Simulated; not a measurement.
# Na on Au(111): change of the work function, part 2 of 5

How does Na on the hcp site change the work function of Au(111) as the layer fills?

Plane-wave DFT, RPBE, built-in PAW.

So far, work function, upper face (eV): step 2 (the clean slab) 5.04.

## 3. Adsorbate added, k-mesh 4×4×1, coverage 0.111 ML

System of this step: Na/Au(111). The cell holds 37 atoms: 36 Au and 1 Na. Cell: a = 8.655 Å, b = 8.655 Å, c = 28.140 Å, α = 90.0°, β = 90.0°, γ = 60.0°. Vacuum lies along c.

The clean slab as it ended is repeated in the plane and the adsorbate is set on one face; the cell's size fixes the coverage, and the k-mesh shrinks with it to keep the sampling density about even. Adsorbate and upper layers relax, since the dipole depends on the height.

The input, input.yaml:

```yaml
crystal:
  lattice:
    - [8.6549870016, 0.0, 0.0]
    - [4.3274935008, 7.4954386128, 0.0]
    - [0.0, 0.0, 28.1399060113]
  atoms:
    - { symbol: Au, position: [0.0, 0.0, 0.3198304926] }
    - { symbol: Au, position: [0.1111111111, 0.1111111111, 0.4035404061] }
    - { symbol: Au, position: [0.2222222222, 0.2222222222, 0.4924601668] }
    - { symbol: Au, position: [0.0, 0.0, 0.5842806529] }
    - { symbol: Au, position: [0.0, 0.3333333333, 0.3198304926] }
    - { symbol: Au, position: [0.1111111111, 0.4444444444, 0.4035404061] }
    - { symbol: Au, position: [0.2222222222, 0.5555555556, 0.4924601668] }
    - { symbol: Au, position: [0.0, 0.3333333333, 0.5842806529] }
    - { symbol: Au, position: [0.0, 0.6666666667, 0.3198304926] }
    - { symbol: Au, position: [0.1111111111, 0.7777777778, 0.4035404061] }
    - { symbol: Au, position: [0.2222222222, 0.8888888889, 0.4924601668] }
    - { symbol: Au, position: [0.0, 0.6666666667, 0.5842806529] }
    - { symbol: Au, position: [0.3333333333, 0.0, 0.3198304926] }
    - { symbol: Au, position: [0.4444444444, 0.1111111111, 0.4035404061] }
    - { symbol: Au, position: [0.5555555556, 0.2222222222, 0.4924601668] }
    - { symbol: Au, position: [0.3333333333, 0.0, 0.5842806529] }
    - { symbol: Au, position: [0.3333333333, 0.3333333333, 0.3198304926] }
    - { symbol: Au, position: [0.4444444444, 0.4444444444, 0.4035404061] }
    - { symbol: Au, position: [0.5555555556, 0.5555555556, 0.4924601668] }
    - { symbol: Au, position: [0.3333333333, 0.3333333333, 0.5842806529] }
    - { symbol: Au, position: [0.3333333333, 0.6666666667, 0.3198304926] }
    - { symbol: Au, position: [0.4444444444, 0.7777777778, 0.4035404061] }
    - { symbol: Au, position: [0.5555555556, 0.8888888889, 0.4924601668] }
    - { symbol: Au, position: [0.3333333333, 0.6666666667, 0.5842806529] }
    - { symbol: Au, position: [0.6666666667, 0.0, 0.3198304926] }
    - { symbol: Au, position: [0.7777777778, 0.1111111111, 0.4035404061] }
    - { symbol: Au, position: [0.8888888889, 0.2222222222, 0.4924601668] }
    - { symbol: Au, position: [0.6666666667, 0.0, 0.5842806529] }
    - { symbol: Au, position: [0.6666666667, 0.3333333333, 0.3198304926] }
    - { symbol: Au, position: [0.7777777778, 0.4444444444, 0.4035404061] }
    - { symbol: Au, position: [0.8888888889, 0.5555555556, 0.4924601668] }
    - { symbol: Au, position: [0.6666666667, 0.3333333333, 0.5842806529] }
    - { symbol: Au, position: [0.6666666667, 0.6666666667, 0.3198304926] }
    - { symbol: Au, position: [0.7777777778, 0.7777777778, 0.4035404061] }
    - { symbol: Au, position: [0.8888888889, 0.8888888889, 0.4924601668] }
    - { symbol: Au, position: [0.6666666667, 0.6666666667, 0.5842806529] }
    - { symbol: Na, position: [0.2222222222, 0.2222222222, 0.6801695074] }
kpoints:
  mp_grid: { grid: [4, 4, 1] }
hamiltonian:
  xc: rpbe
scf:
  occupations: { method: fermi_dirac, width: 0.1 }
  convergence: { dr2_threshold: 1.0e-08 }
efield:
  axis: 3
  dipole_correction: true
  ramp_position: 0.97
  ramp_width: 0.06
relax:
  f_tol: 0.02
  max_steps: 60
  constraints:
    - { sites: [0, 1, 4, 5, 8, 9, 12, 13, 16, 17, 20, 21, 24, 25, 28, 29, 32, 33] }
output:
  bader: true
  write_potential: true
  write_density: true
  volumetric_format: npy
```

On the command line:

```console
dft run input.yaml --threads 4 --pin off --max-ram 12288MiB --backend cpu --events-out ev --progress --plain --runs-dir out
```

Numbers of over 12 decimals in the logs are rounded to 6 here.

The program printed:

```text
[...]
Crystal: 37 atoms, lattice volume = 1825.518 Å³
Basis set: ecut = 420 eV, 35729 PW (Γ), exchange–correlation on 120×120×384 points (8 copies of the dense FFT grid, shifted against one another)
Bands: 416, of which v1, the nominal top of the filled ones, is band 347 counted from 1 (346 counted from 0)
Symmetry: 6 space group operations
[...]
k-points: 4 of 16 (time reversal used)
[...]
SCF iter   1: F=—  HF=-475370.904682 eV  |F-HF|=—  |Δ(HF+E_count)|=         —  Δρ=2.95e-3  dr2=1.62e0  ethr=1.77e-3  p=0.776 e·Å  D=7.70e-2 V/Å  ΔV_dip=-2.17 eV  dr2_dipole=3.23e-2  V_vac-E_F(+/−)=2.38/4.54 eV  ⟨swp⟩=6.5  Hψ=6301  notcnv=0  defer=155
[...]
SCF iter  10: F=-475370.846466 eV  HF=-475370.846466 eV  |F-HF|=2.39e-8  |Δ(HF+E_count)|=   1.23e-7  Δρ=5.13e-7  dr2=8.77e-9  ethr=1.44e-12  p=0.900 e·Å  D=8.92e-2 V/Å  ΔV_dip=-2.51 eV  dr2_dipole=2.12e-9  V_vac-E_F(+/−)=2.43/4.94 eV  ⟨swp⟩=10.0  Hψ=11306  notcnv=0
SCF 1 converged in 10 iterations: F = -475370.846466 eV  dr2 = 8.77e-9
[...]
relax step   1: F+E_penalty+E_count = -475370.84646570 eV  Δ(F+E_penalty+E_count) = +0.000e0 eV  max|allowed force component| = 5.885e-1 eV/Å  Δτ_max = 0.0000 Å  (10 SCF iters, accepted)
[...]
SCF iter   1: F=—  HF=-475370.933345 eV  |F-HF|=—  |Δ(HF+E_count)|=         —  Δρ=1.84e-3  dr2=9.39e-2  ethr=9.41e-6  p=0.900 e·Å  D=8.92e-2 V/Å  ΔV_dip=-2.51 eV  dr2_dipole=1.92e-2  V_vac-E_F(+/−)=2.45/4.96 eV  ⟨swp⟩=2.5  Hψ=6745  notcnv=0  defer=108
[...]
eigensolver tolerance schedule calibrated: the retry pair's looser diagonalisation under-reported the residual by θ = 0.31 (0.12/decade); ethr = c·dr2/N_el runs at the constant in force after the calibration composes with the one it found (an armed cap, an earlier calibration), c = 6.8e-2
[...]
SCF iter   2: F=—  HF=-475370.935788 eV  |F-HF|=—  |Δ(HF+E_count)|=   2.44e-3  Δρ=1.26e-3  dr2=1.07e-1  ethr=9.23e-6  p=0.868 e·Å  D=8.60e-2 V/Å  ΔV_dip=-2.42 eV  dr2_dipole=2.19e-2  V_vac-E_F(+/−)=2.53/4.96 eV  ⟨swp⟩=2.0  Hψ=2822  notcnv=0  defer=108
[...]
SCF iter  10: F=-475370.919726 eV  HF=-475370.919726 eV  |F-HF|=2.14e-8  |Δ(HF+E_count)|=   1.02e-8  Δρ=2.81e-7  dr2=5.23e-9  ethr=1.00e-12  p=0.841 e·Å  D=8.34e-2 V/Å  ΔV_dip=-2.35 eV  dr2_dipole=1.35e-10  V_vac-E_F(+/−)=2.60/4.95 eV  ⟨swp⟩=9.0  Hψ=10098  notcnv=0
SCF 2 converged in 10 iterations: F = -475370.919726 eV  dr2 = 5.23e-9
[...]
relax step   2: F+E_penalty+E_count = -475370.91972639 eV  Δ(F+E_penalty+E_count) = -7.326e-2 eV  max|allowed force component| = 4.059e-1 eV/Å  Δτ_max = 0.0962 Å  (10 SCF iters, accepted)
SCF iter   1: F=—  HF=-475370.941370 eV  |F-HF|=—  |Δ(HF+E_count)|=         —  Δρ=7.29e-4  dr2=1.59e-2  ethr=9.71e-5  p=0.841 e·Å  D=8.34e-2 V/Å  ΔV_dip=-2.35 eV  dr2_dipole=2.74e-3  V_vac-E_F(+/−)=2.61/4.96 eV  ⟨swp⟩=6.2  Hψ=4417  notcnv=0  defer=79
[...]
SCF iter   9: F=-475370.951899 eV  HF=-475370.951899 eV  |F-HF|=1.16e-8  |Δ(HF+E_count)|=   5.55e-8  Δρ=2.69e-7  dr2=4.89e-9  ethr=1.44e-12  p=0.749 e·Å  D=7.43e-2 V/Å  ΔV_dip=-2.09 eV  dr2_dipole=1.68e-11  V_vac-E_F(+/−)=2.86/4.95 eV  ⟨swp⟩=9.8  Hψ=10802  notcnv=0
SCF 3 converged in 9 iterations: F = -475370.951899 eV  dr2 = 4.89e-9
relax step   3: F+E_penalty+E_count = -475370.95189933 eV  Δ(F+E_penalty+E_count) = -3.217e-2 eV  max|allowed force component| = 1.221e-1 eV/Å  Δτ_max = 0.1937 Å  (9 SCF iters, accepted)
[...]
relax step   4: F+E_penalty+E_count = -475370.95563267 eV  Δ(F+E_penalty+E_count) = -3.733e-3 eV  max|allowed force component| = 2.039e-2 eV/Å  Δτ_max = 0.0290 Å  (8 SCF iters, accepted)
SCF iter   1: F=—  HF=-475370.954174 eV  |F-HF|=—  |Δ(HF+E_count)|=         —  Δρ=6.86e-5  dr2=8.71e-5  ethr=1.62e-7  p=0.768 e·Å  D=7.62e-2 V/Å  ΔV_dip=-2.14 eV  dr2_dipole=8.22e-7  V_vac-E_F(+/−)=2.81/4.95 eV  ⟨swp⟩=5.2  Hψ=4796  notcnv=0  defer=74
[...]
SCF iter   6: F=-475370.955760 eV  HF=-475370.955760 eV  |F-HF|=7.80e-9  |Δ(HF+E_count)|=   3.98e-8  Δρ=2.94e-7  dr2=4.25e-9  ethr=1.44e-12  p=0.765 e·Å  D=7.58e-2 V/Å  ΔV_dip=-2.13 eV  dr2_dipole=3.88e-13  V_vac-E_F(+/−)=2.82/4.95 eV  ⟨swp⟩=9.5  Hψ=10512  notcnv=0
SCF 5 converged in 6 iterations: F = -475370.955760 eV  dr2 = 4.25e-9
relax step   5: F+E_penalty+E_count = -475370.95575968 eV  Δ(F+E_penalty+E_count) = -1.270e-4 eV  max|allowed force component| = 1.807e-3 eV/Å  Δτ_max = 0.0072 Å  (6 SCF iters, accepted)
NSCF: frozen V_eff on 4 k-points
[...]
SCF converged after 6 iterations
Free energy (F): -475370.955760 eV
[...]
Internal energy: -475370.312457 eV  (E = F + TS)
E sigma→0 (E₀):  -475370.634108 eV
Entropy (-TS):   -0.643302 eV (-17.387 meV/atom)
Fermi energy:    4.453020 eV
Dipole field:    D = 0.075823 V/Å  (p = 0.764934 e·Å, saw-weighted, corrected)
Work function:   Φ+ = 2.8164 eV   Φ− = 4.9500 eV
[...]
--- Forces (eV/Å), atoms counted from 1 ---
  atom   1  Au     0.00011467     0.00006620    -0.68733438
  atom   2  Au    -0.01892408    -0.01092582     0.66283763
  atom   3  Au     0.00000000     0.00000000    -0.00113829
  atom   4  Au    -0.00047891    -0.00027650     0.00083825
  atom   5  Au    -0.00030493     0.00017605    -0.69763759
  atom   6  Au     0.00000000     0.02185164     0.66283763
  atom   7  Au     0.00130134    -0.00074718    -0.00058404
  atom   8  Au    -0.00032383     0.00018696     0.00045389
  atom   9  Au     0.00000000    -0.00013241    -0.68733438
  atom  10  Au    -0.00821807     0.00474471     0.71833198
  atom  11  Au     0.00129775    -0.00075340    -0.00058404
  atom  12  Au     0.00000000     0.00055300     0.00083825
  atom  13  Au    -0.00000000    -0.00035210    -0.69763759
  atom  14  Au     0.01892408    -0.01092582     0.66283763
  atom  15  Au     0.00000359     0.00150059    -0.00058404
  atom  16  Au     0.00000000    -0.00037393     0.00045389
  atom  17  Au     0.00030493     0.00017605    -0.69763759
  atom  18  Au     0.01150637     0.00664321     0.69992681
  atom  19  Au     0.00000000     0.00000000    -0.00009732
  atom  20  Au     0.00032383     0.00018696     0.00045389
  atom  21  Au     0.00179788    -0.00103801    -0.69538076
  atom  22  Au     0.00000000    -0.01328642     0.69992681
  atom  23  Au    -0.00129775    -0.00075340    -0.00058404
  atom  24  Au     0.00156489    -0.00090349    -0.00030971
  atom  25  Au    -0.00011467     0.00006620    -0.68733438
  atom  26  Au    -0.00000000    -0.00948941     0.71833198
  atom  27  Au    -0.00000359     0.00150059    -0.00058404
  atom  28  Au     0.00047891    -0.00027650     0.00083825
  atom  29  Au    -0.00000000     0.00207601    -0.69538076
  atom  30  Au    -0.01150637     0.00664321     0.69992681
  atom  31  Au    -0.00130134    -0.00074718    -0.00058404
  atom  32  Au     0.00000000     0.00180698    -0.00030971
  atom  33  Au    -0.00179788    -0.00103801    -0.69538076
  atom  34  Au     0.00821807     0.00474471     0.71833198
  atom  35  Au     0.00000000     0.00000000    -0.00037607
  atom  36  Au    -0.00156489    -0.00090349    -0.00030971
  atom  37  Na    -0.00000000     0.00000000    -0.00011176
  max |Σ_I F_I| component: 4.93e-5 eV/Å
--- Band table (eV) ---
  k-point 0: bands = [... 343 lower, 2.8624, 3.4530, 3.4720, 3.4720, 3.5346, 3.5346, 3.5518, 4.2551, ... 65 higher]
  k-point 1: bands = [... 343 lower, 3.3558, 3.3814, 3.3895, 3.5963, 4.4326, 4.4459, 4.6483, 4.7933, ... 65 higher]
  k-point 2: bands = [... 343 lower, 4.4899, 4.4908, 4.4923, 4.5278, 5.0335, 5.0367, 5.0419, 5.0427, ... 65 higher]
  k-point 3: bands = [... 343 lower, 4.4270, 4.4510, 4.4816, 4.4993, 4.5020, 4.5084, 5.0446, 5.0639, ... 65 higher]
--- Relaxed structure (5 steps of the walk, 5 accepted, 0 SCFs on fresh bases) ---
  F+E_penalty+E_count = -475370.95575968 eV   max|allowed force component| = 1.807e-3 eV/Å
  atoms:
    - { symbol: Au, position: [-1.1111107654569529e-11, -1.1111107654569527e-11, 0.319830] }
    - { symbol: Au, position: [0.111111, 0.111111, 0.4035404061] }
    - { symbol: Au, position: [0.222222, 0.222222, 0.492110] }
    - { symbol: Au, position: [-0.000105022, -0.000105022, 0.588178] }
    - { symbol: Au, position: [2.2222224060897133e-11, 0.333333, 0.319830] }
    - { symbol: Au, position: [0.111111, 0.444444, 0.4035404061] }
    - { symbol: Au, position: [0.221853, 0.555968, 0.492988] }
    - { symbol: Au, position: [-0.00246838, 0.334568, 0.584924] }
    - { symbol: Au, position: [-1.1111112030448567e-11, 0.666667, 0.319830] }
    - { symbol: Au, position: [0.111111, 0.777778, 0.4035404061] }
    - { symbol: Au, position: [0.221853, 0.888846, 0.492988] }
    - { symbol: Au, position: [-0.000105022, 0.666877, 0.588178] }
    - { symbol: Au, position: [0.333333, 2.2222228436776165e-11, 0.319830] }
    - { symbol: Au, position: [0.444444, 0.111111, 0.4035404061] }
    - { symbol: Au, position: [0.555968, 0.221853, 0.492988] }
    - { symbol: Au, position: [0.334568, -0.00246838, 0.584924] }
    - { symbol: Au, position: [0.333333, 0.333333, 0.319830] }
    - { symbol: Au, position: [0.444444, 0.444444, 0.4035404061] }
    - { symbol: Au, position: [0.555556, 0.555556, 0.493308] }
    - { symbol: Au, position: [0.334568, 0.334568, 0.584924] }
    - { symbol: Au, position: [0.333333, 0.666667, 0.319830] }
    - { symbol: Au, position: [0.444444, 0.777778, 0.4035404061] }
    - { symbol: Au, position: [0.555968, 0.888846, 0.492988] }
    - { symbol: Au, position: [0.333087, 0.666790, 0.586662] }
    - { symbol: Au, position: [0.666667, -1.1111107654569527e-11, 0.319830] }
    - { symbol: Au, position: [0.777778, 0.111111, 0.4035404061] }
    - { symbol: Au, position: [0.888846, 0.221853, 0.492988] }
    - { symbol: Au, position: [0.666877, -0.000105022, 0.588178] }
    - { symbol: Au, position: [0.666667, 0.333333, 0.319830] }
    - { symbol: Au, position: [0.777778, 0.444444, 0.4035404061] }
    - { symbol: Au, position: [0.888846, 0.555968, 0.492988] }
    - { symbol: Au, position: [0.666790, 0.333087, 0.586662] }
    - { symbol: Au, position: [0.666667, 0.666667, 0.319830] }
    - { symbol: Au, position: [0.777778, 0.777778, 0.4035404061] }
    - { symbol: Au, position: [0.888889, 0.888889, 0.493868] }
    - { symbol: Au, position: [0.666790, 0.666790, 0.586662] }
    - { symbol: Na, position: [0.222222, 0.222222, 0.671105] }
--- Bader charges: 37 sites ---
  site symbol  charge [e]  shift [e]
     0     Au     -0.0216     0.0000
     1     Au      0.0308     0.0000
     2     Au     -0.0031     0.0000
     3     Au     -0.0768     0.0000
     4     Au     -0.0223     0.0000
     5     Au      0.0308     0.0000
     6     Au      0.0034     0.0000
     7     Au     -0.1803     0.0000
     8     Au     -0.0216     0.0000
     9     Au      0.0317     0.0000
    10     Au      0.0034     0.0000
    11     Au     -0.0768     0.0000
    12     Au     -0.0223     0.0000
    13     Au      0.0308     0.0000
    14     Au      0.0034     0.0000
    15     Au     -0.1803     0.0000
    16     Au     -0.0223     0.0000
    17     Au      0.0327     0.0000
    18     Au      0.0102     0.0000
    19     Au     -0.1803     0.0000
    20     Au     -0.0217     0.0000
    21     Au      0.0328     0.0000
    22     Au      0.0034     0.0000
    23     Au     -0.0580     0.0000
    24     Au     -0.0216     0.0000
    25     Au      0.0317     0.0000
    26     Au      0.0034     0.0000
    27     Au     -0.0767     0.0000
    28     Au     -0.0217     0.0000
    29     Au      0.0327     0.0000
    30     Au      0.0034     0.0000
    31     Au     -0.0580     0.0000
    32     Au     -0.0217     0.0000
    33     Au      0.0317     0.0000
    34     Au      0.0059     0.0000
    35     Au     -0.0581     0.0000
    36     Na      0.8226     0.0000
  estimated error of the sums over rays = 2.4e-4 e
```

Elapsed: 11 min, on 4 threads of Arm Neoverse V1, shared host; peak memory 8.5 GiB; 45 min of CPU time.

Step by step:

```tsv
step	energy less that of the first step (eV)	largest force component (eV/Å)
1	0.0000	0.5885
2	-0.0733	0.4059
3	-0.1054	0.1221
4	-0.1092	0.0204
5	-0.1093	0.0018
```

The run keeps the 6 symmetry operations that it works with, so distortions that break them were not tested.

The atoms that moved most (Å):

```tsv
atom	dx	dy	dz	length
Na37	0.000	0.000	-0.255	0.255
Au4	-0.001	-0.001	0.110	0.110
Au28	0.001	-0.001	0.110	0.110
Au12	0.000	0.002	0.110	0.110
Au32	0.000	-0.002	0.067	0.067
Au24	-0.002	0.001	0.067	0.067
Au36	0.002	0.001	0.067	0.067
Au35	0.000	0.000	0.040	0.040
```

Final coordinates:

```cif
data_structure
_symmetry_space_group_name_H-M 'P 1'
_symmetry_Int_Tables_number 1
_cell_length_a 8.6550
_cell_length_b 8.6550
_cell_length_c 28.1399
_cell_angle_alpha 90.000
_cell_angle_beta 90.000
_cell_angle_gamma 60.000
_cell_volume 1825.52
loop_
_atom_site_label
_atom_site_type_symbol
_atom_site_fract_x
_atom_site_fract_y
_atom_site_fract_z
_atom_site_occupancy
Au1 Au 0.00000 0.00000 0.31983 1
Au2 Au 0.11111 0.11111 0.40354 1
Au3 Au 0.22222 0.22222 0.49211 1
Au4 Au 0.99989 0.99989 0.58818 1
Au5 Au 0.00000 0.33333 0.31983 1
Au6 Au 0.11111 0.44444 0.40354 1
Au7 Au 0.22185 0.55597 0.49299 1
Au8 Au 0.99753 0.33457 0.58492 1
Au9 Au 0.00000 0.66667 0.31983 1
Au10 Au 0.11111 0.77778 0.40354 1
Au11 Au 0.22185 0.88885 0.49299 1
Au12 Au 0.99989 0.66688 0.58818 1
Au13 Au 0.33333 0.00000 0.31983 1
Au14 Au 0.44444 0.11111 0.40354 1
Au15 Au 0.55597 0.22185 0.49299 1
Au16 Au 0.33457 0.99753 0.58492 1
Au17 Au 0.33333 0.33333 0.31983 1
Au18 Au 0.44444 0.44444 0.40354 1
Au19 Au 0.55556 0.55556 0.49331 1
Au20 Au 0.33457 0.33457 0.58492 1
Au21 Au 0.33333 0.66667 0.31983 1
Au22 Au 0.44444 0.77778 0.40354 1
Au23 Au 0.55597 0.88885 0.49299 1
Au24 Au 0.33309 0.66679 0.58666 1
Au25 Au 0.66667 0.00000 0.31983 1
Au26 Au 0.77778 0.11111 0.40354 1
Au27 Au 0.88885 0.22185 0.49299 1
Au28 Au 0.66688 0.99989 0.58818 1
Au29 Au 0.66667 0.33333 0.31983 1
Au30 Au 0.77778 0.44444 0.40354 1
Au31 Au 0.88885 0.55597 0.49299 1
Au32 Au 0.66679 0.33309 0.58666 1
Au33 Au 0.66667 0.66667 0.31983 1
Au34 Au 0.77778 0.77778 0.40354 1
Au35 Au 0.88889 0.88889 0.49387 1
Au36 Au 0.66679 0.66679 0.58666 1
Na37 Na 0.22222 0.22222 0.67111 1
```

Numbers from this step:

* energy at zero smearing: -475370.6341 eV
* work function, upper face: 2.816 eV
* work function, lower face: 4.950 eV
* dipole along the normal: 0.7649 e·Å
* step between the vacuum levels: -2.134 eV

Running mean over 2.356 Å of the planar mean; the ramp of the sawtooth is left out. Table of electron's electrostatic potential energy less the Fermi level by z:

z (Å), electron's electrostatic potential energy less the Fermi level (eV) and a bar from the least value:
```
      3.5       4.95 ##############################
      4.0       4.95 ##############################
      4.5       4.95 ##############################
      5.0       4.95 ##############################
      5.5       4.93 ##############################
      6.0       4.89 ##############################
      6.5       4.69 #############################
      7.0       3.88 ############################
      7.5       0.94 #####################
      8.0      -3.56 ###########
      8.5      -7.18 ####
      9.0      -8.37 #
      9.5      -8.63 
     10.0      -8.72 
     10.5      -8.77 
     11.0      -8.79 
     11.5      -8.65 
     12.0      -7.95 ##
     12.5      -7.33 ###
     13.0      -7.53 ###
     13.5      -8.30 #
     14.0      -8.41 #
     14.5      -7.45 ###
     15.0      -6.26 ######
     15.5      -6.36 #####
     16.0      -7.60 ###
     16.5      -8.10 ##
     17.0      -7.20 ###
     17.5      -4.02 ##########
     18.0      -0.13 ###################
     18.5       2.30 ########################
     19.0       2.68 #########################
     19.5       2.58 #########################
     20.0       2.61 #########################
     20.5       2.76 #########################
     21.0       2.80 #########################
     21.5       2.81 #########################
     22.0       2.81 #########################
     22.5       2.82 #########################
     23.0       2.82 #########################
     23.5       2.82 #########################
     24.0       2.82 #########################
     24.5       2.82 #########################
     25.0       2.82 #########################
```

The relaxation took 5 steps and lowered the energy by 0.11 eV; the largest force on the free atoms ends at 0.0018 eV/Å.

The covered face has 2.82 eV, -2.22 eV against the clean one; the bare back face has moved by +0.03 eV, a measure of how thin the slab is.

[end of part 2 of 5]

[Logs are printed without paths, hosts, clocks, repeated set-up lines and the standing remarks that a program may print on its own settings, such as how far it seeks lower states.]

[Hosts, paths, dates, database ids (printed as entryN), source tags and the programs' standing remarks are cut or masked in the printed files.]

[Maps of the electrostatic potential energy from the program leave out the sawtooth potential of an applied field or a dipole correction, so their vacuum need not be flat; planar profiles and work functions include it.]
